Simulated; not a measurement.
# GaN/AlN: band offsets and transmission through a thin layer, part 3 of 6

Wanted: offsets, T(E) and decay with thickness for GaN/AlN. The lead is GaN zinc blende(001) and the layer set into it AlN zinc blende(001), on a common net of side 3.217 Å (+0.0 % and +3.4 % against typed lattice constants near PBE's). Layer spacings come from each crystal relaxed along the normal on that net, and the joins take bond lengths estimated from both crystals. The first steps treat the bulk crystals alone. LDA has lattice constants of its own, so the true strain differs. A measured valence offset exists (0.60 eV, GaN higher) and is compared at the end.

LDA DFT, plane waves, PAW files (the session's first sound run).

So far. Step 3 (The bulk crystal and its band edges, strain -0.0001 …): The searched edges give 1.71 eV, as on the mesh. Step 5 (Band edges, strain 0.034, crystal AlN zinc blende(001)): The searched edges give 2.76 eV, as on the mesh.

### 6. Transmission through the layer, stack GaN 16 / AlN 2, barrier thickness 2.07 Å

This step: LDA DFT, plane waves, PAW files; ballistic transmission by layer matching, the first crystal as both leads.

System of this step: GaN (16) / AlN (2). The cell holds 18 atoms: 9 N, 8 Ga and 1 Al. Its edges and angles: a = 3.217 Å, b = 3.217 Å, c = 19.570 Å, α = 85.3°, β = 85.3°, γ = 90.0°. Regions: 0: GaN, 16 atoms (8 N and 8 Ga); 1: AlN, 2 atoms (1 N and 1 Al). The structure's axis is c.

The layer is set into the first crystal, whose middle serves as both leads. T(E) is solved over a window about the lead's gap, at the wavevectors (0, 0).

File input.yaml:

```yaml
crystal:
  lattice:
    - [3.217, 0.0, 0.0]
    - [0.0, 3.217, 0.0]
    - [1.6085, 1.6085, 19.4376573221]
  atoms:
    - { symbol: "N", position: [0.5, 0.0, 0.0] }
    - { symbol: Ga, position: [0.4720320618, 0.4720320618, 0.0559358764] }
    - { symbol: "N", position: [-0.0559358764, 0.4440641236, 0.1118717527] }
    - { symbol: Ga, position: [-0.0839038145, -0.0839038145, 0.1678076291] }
    - { symbol: "N", position: [0.3881282473, -0.1118717527, 0.2237435054] }
    - { symbol: Ga, position: [0.3601603091, 0.3601603091, 0.2796793818] }
    - { symbol: "N", position: [-0.1678076291, 0.3321923709, 0.3356152581] }
    - { symbol: Ga, position: [-0.1957755672, -0.1957755672, 0.3915511345] }
    - { symbol: "N", position: [0.2762564946, -0.2237435054, 0.4474870108] }
    - { symbol: Ga, position: [0.2482885564, 0.2482885564, 0.5034228872] }
    - { symbol: "N", position: [-0.2796793818, 0.2203206182, 0.5593587635] }
    - { symbol: Ga, position: [-0.3076473199, -0.3076473199, 0.6152946399] }
    - { symbol: "N", position: [0.1643847419, -0.3356152581, 0.6712305162] }
    - { symbol: Ga, position: [0.1364168037, 0.1364168037, 0.7271663926] }
    - { symbol: "N", position: [-0.3915511345, 0.1084488655, 0.7831022689] }
    - { symbol: Ga, position: [-0.4195190726, -0.4195190726, 0.8390381453] }
    - { symbol: "N", position: [0.0531296509, -0.4468703491, 0.8937406983] }
    - { symbol: Al, position: [0.0268819933, 0.0268819933, 0.9462360135] }
kpoints:
  mp_grid: { grid: [8, 8, 1] }
scf:
  occupations: { method: fixed }
  max_iter: 120
hamiltonian:
  xc: lda
output:
  eigenvalues: true
  transmission:
    leads: [[7, 9]]
    kpoints: [[0.0, 0.0]]
    e_range: [-1.5, 3.7]
    de: 0.07
  write_potential: true
  write_density: true
  volumetric_format: npy
```

Run with:

```sh
$ dft run input.yaml --threads 4 --pin off --max-ram 16384MiB --backend cpu --events-out ev --progress --plain --runs-dir out
```

Numbers of over 12 decimals in the logs are rounded to 6 here.

The program printed:

```text
Warning: crystal.symmetry: narrowed to the stabiliser of the k-point mesh — unitary ops 4 → 1; excluded 3 operations that carry a point of the 8×8×1 mesh (shift [0, 0, 0]) off the mesh (the run samples exactly the mesh kpoints.mp_grid names, as under crystal.symmetry.detect: false, and its converged state has the mesh's symmetry, not the crystal's; ε∞, the Born charges and the force constants of a linear response (`dielectric:` by the response, `phonons.method: dfpt`) are averaged over those of the crystal's operations that the state keeps within a tolerance, where `mesh_tensors`, `unaveraged_element` or `gamma_mean_max_change_ev_ang2` stands beside them; [rest of the remark cut]
[...]
Crystal: 18 atoms, lattice volume = 201.162 Å³
Basis set: ecut = 420 eV, 3957 PW (Γ)
Bands: 94, of which v1, the nominal top of the filled ones, is band 76 counted from 1 (75 counted from 0)
Symmetry: 1 space group operations
k-points: 34 of 64 (time reversal used)
[...]
SCF iter   1: F=—  HF=-33546.367679 eV  |F-HF|=—  |Δ(HF+E_count)|=         —  Δρ=1.27e-2  dr2=3.17e-1  ethr=1.77e-3  ⟨swp⟩=5.0  Hψ=10024  notcnv=0  defer=516
[...]
SCF iter   7: F=-33546.272575 eV  HF=-33546.272575 eV  |F-HF|=8.51e-8  |Δ(HF+E_count)|=   3.29e-8  Δρ=6.81e-6  dr2=7.84e-8  ethr=6.58e-11  ⟨swp⟩=11.7  Hψ=13660  notcnv=0
SCF 1 converged in 7 iterations: F = -33546.272575 eV  dr2 = 7.84e-8
[...]
transmission: 3 of 25 steps passed
transmission: 11 of 25 steps passed
transmission: 19 of 25 steps passed
transmission: 25 of 25 steps passed
SCF converged after 7 iterations
Free energy (F): -33546.272575 eV
[...]
Internal energy: -33546.272575 eV  (E = F + TS)
E sigma→0 (E₀):  -33546.272575 eV
Fermi energy:    9.370866 eV
[...]
--- Band table (eV; the first three rows and the last of 34) ---
  k-point 0: bands = [... 72 lower, 8.8485, 9.1954, 9.1965, 9.3709, 11.2746, 12.3277, 12.5432, 12.5828, ... 14 higher]
  k-point 1: bands = [... 72 lower, 8.9588, 9.0642, 9.1390, 9.1556, 12.0889, 12.7487, 12.9081, 13.0494, ... 14 higher]
  k-point 2: bands = [... 72 lower, 8.7449, 8.7917, 8.8676, 8.9489, 13.2951, 13.3908, 13.5509, 13.9206, ... 14 higher]
  k-point 33: bands = [... 72 lower, 6.5704, 6.6005, 6.6953, 6.7089, 12.5809, 12.8180, 13.0032, 13.6467, ... 14 higher]
--- Transmission ---
  basis      : 89 plane waves across, 25 finite elements along
  points     : 1, as listed
  energies   : 75 from -1.500000 to 3.680000 eV about the Fermi level, 0.070000 eV apart; the leads are filled to 0.951891 eV, and channels, transmission and decay are at 0.950000 eV
  crystal 0  : Ga1N1, at the sites [7, 9], period 2.1745 Å, over 17.40 Å; its Hamiltonian steps by up to 1.4 meV
    offset         : up to 0.0000 Å between an atom of the period and one for which it stands
    channels       : 0.000000e0 a spin
    conductance    : none, the energies end too early or step too widely for 300 K: set another output.transmission.e_range or a lower de, or, where they end at an eighth of basis.ecutwfc, a higher one
    slowest decay  : 0.1343 /Å at (0.0000, 0.0000)
  junction   : crystal 0 to crystal 0, 9.75 to 27.02 Å
    transmission   : 0.000000e0 a spin
[...]
```

Elapsed: 15 s, on 4 threads of Intel Xeon Platinum 8488C (Sapphire Rapids), shared host; peak memory 1 GiB; 57 s of CPU time.

A gap read on the k-mesh alone can miss the band edges.

Numbers from this step:

```yaml
free_energy: -33546.2726 eV
fermi_energy: 9.371 eV
gap_on_the_k_mesh: 1.904 eV
potential_step_in_the_lower_lead: 1.4 meV
slowest_decay_in_the_lead_at_its_filling_level: 0.1343 Å⁻¹
```

One spin. The transmission, mean over the listed wavevectors by energy, zero at the highest filled level on the SCF mesh:

```
energy (eV)  transmission, mean over the listed wavevectors
      -1.50                                            2.27
      -1.29                                            2.23
      -1.15                                            2.20
      -0.94                                            2.13
      -0.80                                            2.06
      -0.59                                            1.92
      -0.45                                            1.76
      -0.24                                            1.32
      -0.10                                           0.748
      -0.03                                           0.684
       0.11                                               0
       0.32                                               0
       0.46                                               0
       0.67                                               0
       0.81                                               0
       1.02                                               0
       1.16                                               0
       1.37                                               0
       1.51                                               0
       1.72                                               0
       1.86                                           0.461
       2.07                                           0.741
       2.28                                           0.812
       2.42                                           0.834
       2.63                                           0.847
       2.77                                           0.835
       2.98                                           0.852
       3.12                                            1.49
       3.33                                            1.77
       3.47                                            1.82
       3.68                                            1.86
```

Lower lead, k parallel (0, 0); values up to 1.5 1/Å, a degenerate pair printed once or twice; energies at which all values exceed this have no row. The Im kz of the slowest decaying states by energy, zero at the highest filled level on the SCF mesh:

```
energy (eV)  decay 1 (Å⁻¹)  decay 2 (Å⁻¹)  decay 3 (Å⁻¹)  decay 4 (Å⁻¹)
    -1.5000          0.879              -              -              -
    -1.2200          0.847              -              -              -
    -1.0100          0.822              -              -              -
    -0.7300          0.790              -              -              -
    -0.5200          0.766              -              -              -
    -0.2400          0.734              -              -              -
    -0.0300          0.139          0.139          0.709              -
     0.2500         0.0810          0.280          0.280          0.676
     0.5300          0.119          0.364          0.364          0.641
     0.7400          0.131          0.412          0.412          0.614
     1.0200          0.134          0.464          0.464          0.577
     1.2300          0.126          0.496          0.496          0.547
     1.5100         0.0989          0.505          0.534          0.534
     1.7200         0.0527          0.471          0.558          0.558
     2.0000          0.420          0.587          0.587           1.19
     2.2800          0.361          0.612          0.612           1.14
     2.4900          0.309          0.628          0.628           1.11
     2.7700          0.217          0.648          0.648           1.06
     2.9800         0.0994          0.660          0.660           1.02
     3.2600          0.676          0.676          0.971           1.45
     3.4700          0.686          0.686          0.933           1.43
```

Lower lead, k parallel (0, 0). The Re kz of states that move upwards by energy, zero at the highest filled level on the SCF mesh:

```
energy (eV)  channel 1 (Å⁻¹)  channel 2 (Å⁻¹)  channel 3 (Å⁻¹)
    -1.5000           -0.649           -0.649           -0.377
    -1.2200           -0.561           -0.561           -0.324
    -1.0100           -0.493           -0.493           -0.285
    -0.7300           -0.397           -0.397           -0.232
    -0.5200           -0.316           -0.316           -0.190
    -0.2400           -0.171           -0.171           -0.129
    -0.0300          -0.0718                -                -
     0.2500                -                -                -
     0.5300                -                -                -
     0.7400                -                -                -
     1.0200                -                -                -
     1.2300                -                -                -
     1.5100                -                -                -
     1.7200                -                -                -
     2.0000           0.0995                -                -
     2.2800            0.163                -                -
     2.4900            0.204                -                -
     2.7700            0.256                -                -
     2.9800            0.294                -                -
     3.2600            -1.24            0.345                -
     3.4700            -1.16            0.384                -
```

At the listed wavevectors the lead's channels close after +0.04 eV and open again at +1.79 eV (grid energies). At +1.99 eV, 0.2 eV over the upper of these grid energies, the mean transmission is 0.68, and at -0.16 eV it is 1.0. In the worse lead the potential repeats within 1.4 meV, which the program lets pass.

### 7. T(E) of the stack, stack GaN 16 / AlN 4, barrier thickness 4.11 Å

System of this step: GaN (16) / AlN (4). The cell holds 20 atoms: 10 N, 8 Ga and 2 Al. Its edges and angles: a = 3.217 Å, b = 3.217 Å, c = 21.478 Å, α = 90.0°, β = 90.0°, γ = 90.0°. Regions: 0: GaN, 16 atoms (8 N and 8 Ga); 1: AlN, 4 atoms (2 N and 2 Al). The structure's axis is c.

A thicker layer on the same net, with the same lead.

File input.yaml:

```yaml
crystal:
  lattice:
    - [3.217, 0.0, 0.0]
    - [0.0, 3.217, 0.0]
    - [0.0, 0.0, 21.4784292176]
  atoms:
    - { symbol: "N", position: [0.5, 0.0, 0.0] }
    - { symbol: Ga, position: [0.5, 0.5, 0.0506211318] }
    - { symbol: "N", position: [0.0, 0.5, 0.1012422636] }
    - { symbol: Ga, position: [0.0, 0.0, 0.1518633954] }
    - { symbol: "N", position: [0.5, 0.0, 0.2024845272] }
    - { symbol: Ga, position: [0.5, 0.5, 0.2531056591] }
    - { symbol: "N", position: [0.0, 0.5, 0.3037267909] }
    - { symbol: Ga, position: [0.0, 0.0, 0.3543479227] }
    - { symbol: "N", position: [0.5, 0.0, 0.4049690545] }
    - { symbol: Ga, position: [0.5, 0.5, 0.4555901863] }
    - { symbol: "N", position: [0.0, 0.5, 0.5062113181] }
    - { symbol: Ga, position: [0.0, 0.0, 0.5568324499] }
    - { symbol: "N", position: [0.5, 0.0, 0.6074535817] }
    - { symbol: Ga, position: [0.5, 0.5, 0.6580747135] }
    - { symbol: "N", position: [0.0, 0.5, 0.7086958454] }
    - { symbol: Ga, position: [0.0, 0.0, 0.7593169772] }
    - { symbol: "N", position: [0.5, 0.0, 0.8088219698] }
    - { symbol: Al, position: [0.5, 0.5, 0.8563294452] }
    - { symbol: "N", position: [0.0, 0.5, 0.9038369206] }
    - { symbol: Al, position: [0.0, 0.0, 0.951344396] }
kpoints:
  mp_grid: { grid: [8, 8, 1] }
scf:
  occupations: { method: fixed }
  max_iter: 120
hamiltonian:
  xc: lda
output:
  eigenvalues: true
  transmission:
    leads: [[7, 9]]
    kpoints: [[0.0, 0.0]]
    e_range: [-1.5, 3.7]
    de: 0.07
  write_potential: true
  write_density: true
  volumetric_format: npy
  elf: true
```

The program printed:

```text
[...]
Crystal: 20 atoms, lattice volume = 222.282 Å³
Basis set: ecut = 420 eV, 4359 PW (Γ)
Bands: 100, of which v1, the nominal top of the filled ones, is band 80 counted from 1 (79 counted from 0)
Symmetry: 4 space group operations
[...]
k-points: 25 of 64
[...]
SCF iter   1: F=—  HF=-34436.120650 eV  |F-HF|=—  |Δ(HF+E_count)|=         —  Δρ=1.24e-2  dr2=3.47e-1  ethr=1.77e-3  ⟨swp⟩=4.9  Hψ=7942  notcnv=0  defer=421
[...]
SCF iter   8: F=-34436.017073 eV  HF=-34436.017073 eV  |F-HF|=4.67e-9  |Δ(HF+E_count)|=   2.79e-8  Δρ=2.28e-6  dr2=1.03e-8  ethr=6.25e-11  ⟨swp⟩=3.0  Hψ=5444  notcnv=0
SCF 1 converged in 8 iterations: F = -34436.017073 eV  dr2 = 1.03e-8
[...]
transmission: 3 of 30 steps passed
transmission: 11 of 30 steps passed
[...]
transmission: 30 of 30 steps passed
SCF converged after 8 iterations
Free energy (F): -34436.017073 eV
[...]
Internal energy: -34436.017073 eV  (E = F + TS)
E sigma→0 (E₀):  -34436.017073 eV
Fermi energy:    9.163367 eV
[...]
--- Band table (eV; the first three rows and the last of 25) ---
  k-point 0: bands = [... 76 lower, 8.7187, 9.0017, 9.0032, 9.1634, 11.1651, 11.9867, 12.1951, 12.4829, ... 16 higher]
  k-point 1: bands = [... 76 lower, 8.7604, 8.8912, 8.9477, 8.9879, 11.9470, 12.4908, 12.5608, 12.8133, ... 16 higher]
  k-point 2: bands = [... 76 lower, 8.5773, 8.6006, 8.6384, 8.7650, 13.1198, 13.2042, 13.4426, 13.5224, ... 16 higher]
  k-point 24: bands = [... 76 lower, 6.5433, 6.5647, 6.5697, 6.5835, 12.2549, 12.3395, 13.1462, 13.2876, ... 16 higher]
--- Transmission ---
  basis      : 89 plane waves across, 30 finite elements along
  points     : 1, as listed
[...]
channels       : 0.000000e0 a spin
[...]
slowest decay  : 0.1340 /Å at (0.0000, 0.0000)
  junction   : crystal 0 to crystal 0, 9.75 to 29.06 Å
    transmission   : 0.000000e0 a spin
[...]
```

It took 14 s on 4 threads; peak memory 0.97 GiB; 52 s of CPU time.

Numbers from this step:

| Item | Value |
| --- | --- |
| free energy | -34436.0171 eV |
| Fermi energy | 9.163 eV |
| gap on the k-mesh | 2.002 eV |
| potential step in the lower lead | 1.6 meV |

One spin. The transmission, mean over the listed wavevectors by energy, zero at the highest filled level on the SCF mesh:

```
energy (eV)  transmission, mean over the listed wavevectors
      -1.50                                            2.00
      -1.29                                            1.70
      -1.15                                            1.51
      -0.94                                            1.27
      -0.80                                            1.13
      -0.59                                           0.947
      -0.45                                           0.834
      -0.24                                           0.662
      -0.10                                           0.522
      -0.03                                           0.454
       0.11                                          0.0109
       0.32                                               0
       0.46                                               0
       0.67                                               0
       0.81                                               0
       1.02                                               0
       1.16                                               0
       1.37                                               0
       1.51                                               0
       1.72                                               0
       1.86                                          0.0932
       2.07                                           0.359
       2.28                                           0.487
       2.42                                           0.543
       2.63                                           0.609
       2.77                                           0.651
       2.98                                           0.676
       3.12                                           0.998
       3.33                                            1.49
       3.47                                            1.61
       3.68                                            1.69
```

Electrostatic potential energy in the ca plane at fractional y = 0.000, with atoms of N and Ga and Al within 0.2 Å of it. With pseudopotentials it is smooth inside the atoms' cores, unlike the true potential.

Ten even steps from '0' (-42 eV) to '9' (14 eV), each cell a mean:
```
99986555689999985555699999985555799999867766
99997656789999997656889999987556899999976668
99999888536999999887436999999887447999998874
99999996002899999996002899999994004999999960
99999997203899999996104999999996115999999971
99998777768999998777778999998777678999987777
99986555799999986555799999986555799999876667
99985555689999985555699999975555699999867876
```
Columns run along c (16.0 Å, from fractional 0.26 to 1.00 of the cell; values clipped at the 3rd and 97th percentile), rows up along a (3.2 Å). Atoms in or near the plane, at fractional coordinates: Ga at (0.35, 0.00), N at (0.40, 0.50), Ga at (0.56, 0.00), N at (0.61, 0.50), Ga at (0.76, 0.00), N at (0.81, 0.50), Al at (0.95, 0.00).

Valence density in the ca plane at fractional y = 0.000, with atoms of N and Ga and Al within 0.2 Å of it. It is the smooth field of the valence electrons, not physical close to the nuclei.

Ten steps, logarithmic in the rise over the least value, from '0' (0 e/Å³) to '9' (37 e/Å³), each cell a mean:
```
00002685210000013785200000013784100000000000
00001232221000001232211000001232211000000012
00000012343100000012343100000112332100000123
10000013454210000013454200000013443200000134
00000012444200000013443200000013443100000134
00000112232100000112332100000122321000000123
00001453210000002453110000002553110000000011
00013897200000013896200000014895100000000000
```
Columns run along c (16.0 Å, from fractional 0.26 to 1.00 of the cell), rows up along a (3.2 Å). Atoms in or near the plane, at fractional coordinates: Ga at (0.35, 0.00), N at (0.40, 0.50), Ga at (0.56, 0.00), N at (0.61, 0.50), Ga at (0.76, 0.00), N at (0.81, 0.50), Al at (0.95, 0.00).

ELF in the ca plane at fractional y = 0.000, with atoms of N and Ga and Al within 0.2 Å of it. It is the smooth field of the valence electrons, not physical close to the nuclei.

Ten even steps from '0' (0.02) to '9' (0.87), each cell a mean:
```
00012000221000011001221000111001221000100014
10012213576300012213675300012223665200111389
30001247888730001248888620001258878620013799
51000269527851000269527841000378338841013795
41000258757841000269758730001269558841013797
20001225887520011236887510011236887410012699
00012101343100012102343100012102443100100158
00011010210000111010210000121000210000100001
```
Columns run along c (16.0 Å, from fractional 0.26 to 1.00 of the cell), rows up along a (3.2 Å). Atoms in or near the plane, at fractional coordinates: Ga at (0.35, 0.00), N at (0.40, 0.50), Ga at (0.56, 0.00), N at (0.61, 0.50), Ga at (0.76, 0.00), N at (0.81, 0.50), Al at (0.95, 0.00).

At the listed wavevectors the lead's channels close after +0.11 eV and open again at +1.86 eV (grid energies). At +2.06 eV, 0.2 eV over the upper of these grid energies, the mean transmission is 0.35, and at -0.09 eV it is 0.51. In the worse lead the potential repeats within 1.6 meV, which the program lets pass.

(Continued in part 4 of 6.)

[Logs are printed without paths, hosts, clocks, repeated set-up lines and the standing remarks that a program may print on its own settings, such as how far it seeks lower states.]

[Hosts, paths, dates, database ids (printed as entryN), source tags and the programs' standing remarks are cut or masked in the printed files.]
